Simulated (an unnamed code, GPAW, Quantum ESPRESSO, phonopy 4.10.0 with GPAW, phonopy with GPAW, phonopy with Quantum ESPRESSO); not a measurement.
# AlBiTe3 (Pm-3m): converging finite-displacement phonons, part 2 of 2

Wanted: convergence of finite-displacement phonons of AlBiTe3 (Pm-3m).

Quantum ESPRESSO 7.5; DFT LDA, scalar-relativistic, plane waves, JTH PAW pseudopotentials (first level; the others are named where they enter).

So far, highest optical zone-centre mode (no LO-TO term) (cm⁻¹): step 5 (force constants by phonopy, Quantum ESPRESSO LDA (own cell)) 308; step 7 (force constants by phonopy, k mesh 11×11×11, LDA, phonopy 4.10.0 with GPAW) 384; step 10 (force constants by phonopy, k mesh 3×3×3, LDA, phonopy 4.10.0 with GPAW) 379; step 13 (force constants by phonopy, k mesh 4×4×4, LDA, phonopy 4.10.0 with GPAW) 382; step 16 (force constants by phonopy, k mesh 6×6×6, LDA, phonopy 4.10.0 with GPAW) 384.

The structure was built from a prototype and need not be the compound's stable phase.

## 17. The two compared: Quantum ESPRESSO LDA JTH PAW 40 (own cell) and GPAW LDA sz(dzp), k 6x6x6

Numbers from this step:

```
root-mean-square difference : 41.95 cm⁻¹
largest difference          : 75.91 cm⁻¹
```

Optical modes, paired by symmetry label. Frequencies side by side, by row:

```
q (reciprocal lattice)  mode  Quantum ESPRESSO LDA JTH PAW 40 (own cell) (cm⁻¹)  GPAW LDA sz(dzp), k 6x6x6 (cm⁻¹)
                 0 0 0     1                                             -72.73                            -77.78
                 0 0 0     2                                             -72.73                            -77.78
                 0 0 0     3                                             -72.73                            -77.78
                 0 0 0     4                                             -56.18                            -68.13
                 0 0 0     5                                             -56.18                            -68.13
                 0 0 0     6                                             -56.18                            -68.13
                 0 0 0    10                                              13.54                            -19.77
                 0 0 0    11                                              13.54                            -19.77
                 0 0 0    12                                              13.54                            -19.77
                 0 0 0    13                                              308.2                             384.2
                 0 0 0    14                                              308.2                             384.2
                 0 0 0    15                                              308.2                             384.2
```

The largest difference on the solved modes is 75.9 cm⁻¹, 25 % of the first level's highest frequency, on a mode that goes from 308 to 384 cm⁻¹.

## 18. Displaced cells, k mesh 8×8×8

Contents of forces.py:

```python
import os
import numpy as np
from ase.io import read, write
from gpaw import GPAW, FermiDirac
from glob import glob
from ase.parallel import parprint, world

def calculator(label):
    return GPAW(mode='lcao', basis='sz(dzp)', h=0.14, xc='LDA', kpts={'size': (8, 8, 8), 'gamma': True},
                occupations=FermiDirac(0.1), convergence={'density': 1e-7}, maxiter=200, txt=label + '.txt')

forces = []
for name in sorted(glob('POSCAR-*')):
    atoms = read(name, format='vasp')
    atoms.calc = calculator(name.replace('POSCAR', 'disp'))
    forces.append(atoms.get_forces())
    parprint(name, 'energy', round(atoms.get_potential_energy(), 6), 'eV  largest force', round(float(abs(forces[-1]).max()), 5), 'eV/A', flush=True)
if world.rank == 0:
    np.save('forces.npy', np.array(forces))
```

Contents of POSCAR:

```
Bi Al Te
 1.0000000000000000
     5.2160077999999999    0.0000000000000000    0.0000000000000000
     0.0000000000000000    5.2160077999999999    0.0000000000000000
     0.0000000000000000    0.0000000000000000    5.2160077999999999
 Bi  Al  Te 
   1   1   3
Direct
  0.0000000000000000  0.0000000000000000  0.0000000000000000
  0.5000000000000000  0.5000000000000000  0.5000000000000000
  0.5000000000000000  0.5000000000000000  0.0000000000000000
  0.5000000000000000  0.0000000000000000  0.5000000000000000
  0.0000000000000000  0.5000000000000000  0.5000000000000000
```

Contents of displace.py:

```python
import phonopy
from phonopy.interface.calculator import read_crystal_structure, write_supercells_with_displacements

cell, info = read_crystal_structure('POSCAR', interface_mode='vasp')
ph = phonopy.Phonopy(cell, supercell_matrix=[1, 1, 1], primitive_matrix='P')
ph.generate_displacements(distance=0.02)
write_supercells_with_displacements('vasp', ph.supercell, ph.supercells_with_displacements)
ph.save('phonopy_disp.yaml')
print(len(ph.supercells_with_displacements), 'displaced supercells of', len(ph.supercell), 'atoms')
```

Started as:

```
python displace.py
mpirun -n 4 gpaw python forces.py
```

The largest force components lie between 0.037 and 0.28 eV/Å.

## 19. Force constants by phonopy, k mesh 8×8×8

Contents of phonons.py:

```python
import numpy as np
import phonopy

ph = phonopy.load('phonopy_disp.yaml', produce_fc=False, is_nac=False)
f = np.load('forces.npy')
ph.forces = f - f.mean(axis=1, keepdims=True)
ph.produce_force_constants()
ph.symmetrize_force_constants()
ph.run_qpoints([[0, 0, 0]])
print('THz', np.round(ph.qpoints.frequencies[0], 3))
ph.set_irreps([0, 0, 0], degeneracy_tolerance=0.05)
ph.show_irreps()
```

Started as:

```
python phonons.py
```

The highest optical mode goes from 308 cm⁻¹ in the first run to 384 cm⁻¹ in the same cell.

## 20. Side by side: Quantum ESPRESSO LDA JTH PAW 40 (own cell) and GPAW LDA sz(dzp), k 8x8x8

Worked out from the results:

| Quantity | Value |
| --- | --- |
| root-mean-square difference | 41.11 cm⁻¹ |
| largest difference | 75.95 cm⁻¹ |

Optical modes, paired by symmetry label. Frequencies side by side, by row:

```
q (reciprocal lattice)  mode  Quantum ESPRESSO LDA JTH PAW 40 (own cell) (cm⁻¹)  GPAW LDA sz(dzp), k 8x8x8 (cm⁻¹)
                 0 0 0     1                                             -72.73                            -77.99
                 0 0 0     2                                             -72.73                            -77.99
                 0 0 0     3                                             -72.73                            -77.99
                 0 0 0     4                                             -56.18                            -56.17
                 0 0 0     5                                             -56.18                            -56.17
                 0 0 0     6                                             -56.18                            -56.17
                 0 0 0    10                                              13.54                            -17.49
                 0 0 0    11                                              13.54                            -17.49
                 0 0 0    12                                              13.54                            -17.49
                 0 0 0    13                                              308.2                             384.2
                 0 0 0    14                                              308.2                             384.2
                 0 0 0    15                                              308.2                             384.2
```

The largest difference on the solved modes is 76.0 cm⁻¹, 25 % of the first level's highest frequency, on a mode that goes from 308 to 384 cm⁻¹.

## 21. All levels side by side

Results are set side by side.

Optical modes at the zone centre, no LO-TO term. Levels:

```
                                     level  volume (Å³/atom)  highest (cm⁻¹)  median (cm⁻¹)  lowest optical (cm⁻¹)  imaginary modes
Quantum ESPRESSO LDA JTH PAW 40 (own cell)             28.38           308.2          -21.3                  -72.7                6
              GPAW LDA sz(dzp), k 11x11x11             28.38             384          -38.8                  -77.8                9
                 GPAW LDA sz(dzp), k 3x3x3             28.38           379.5          -66.9                 -129.3                9
                 GPAW LDA sz(dzp), k 4x4x4             28.38           381.9          -40.2                  -84.7                9
                 GPAW LDA sz(dzp), k 6x6x6             28.38           384.2          -43.9                  -77.8                9
                 GPAW LDA sz(dzp), k 8x8x8             28.38           384.2          -36.8                    -78                9
```

The highest mode spans 308.2 to 384.2 cm⁻¹ over the rows.

## 22. What came out

```json
{
 "space group after relaxation": "Pm-3m",
 "highest and lowest optical mode, Quantum ESPRESSO LDA JTH PAW 40 (own cell)": "308 and -73 cm⁻¹",
 "highest and lowest optical mode, GPAW LDA sz(dzp), k 11x11x11": "384 and -78 cm⁻¹",
 "highest and lowest optical mode, GPAW LDA sz(dzp), k 3x3x3": "380 and -129 cm⁻¹",
 "highest and lowest optical mode, GPAW LDA sz(dzp), k 4x4x4": "382 and -85 cm⁻¹",
 "highest and lowest optical mode, GPAW LDA sz(dzp), k 6x6x6": "384 and -78 cm⁻¹",
 "highest and lowest optical mode, GPAW LDA sz(dzp), k 8x8x8": "384 and -78 cm⁻¹",
 "highest optical zone-centre mode (no LO-TO term) (first level)": "308.2 cm⁻¹"
}
```

**Reading.** Beside k 11x11x11, k 8x8x8 holds all modes within the tolerance of 3 cm⁻¹, while k 3x3x3 moves one by 70.4 cm⁻¹. Against the plane-wave reference k 11x11x11 misses by 13 % of its highest frequency (root mean square), an offset that the series doesn't resolve (program, basis, potentials). With Quantum ESPRESSO LDA the optical modes of AlBiTe3 at the zone centre run from 73i to 308 cm⁻¹, so the structure is a saddle point at this level. Every level has imaginary modes at the zone centre, so this structure is a saddle point. All members share one cell. These are harmonic frequencies at zero temperature: anharmonic shifts and linewidths and thermal expansion are left out. Spin-orbit coupling is left out, which can matter for the heavy elements here. The functional closes or nearly closes the gap here, so the crystal was run with smearing as for a metal, whatever it is in nature. The unnamed code's run uses PAW files made for PBE under another functional. The structure is a hypothetical one, built on a prototype. The electrons are smeared by 0.1 eV in the forces, which acts like an electron temperature; in a metal or semimetal, modes can move by several per cent with it and with the k mesh.

[Host names and launcher messages were left out of these logs when they were recorded.]

[Logs are printed without paths, hosts, clocks, repeated set-up lines and the standing remarks that a program may print on its own settings, such as how far it seeks lower states.]

[Hosts, paths, dates, database ids (printed as entryN), source tags and the programs' standing remarks are cut or masked in the printed files.]
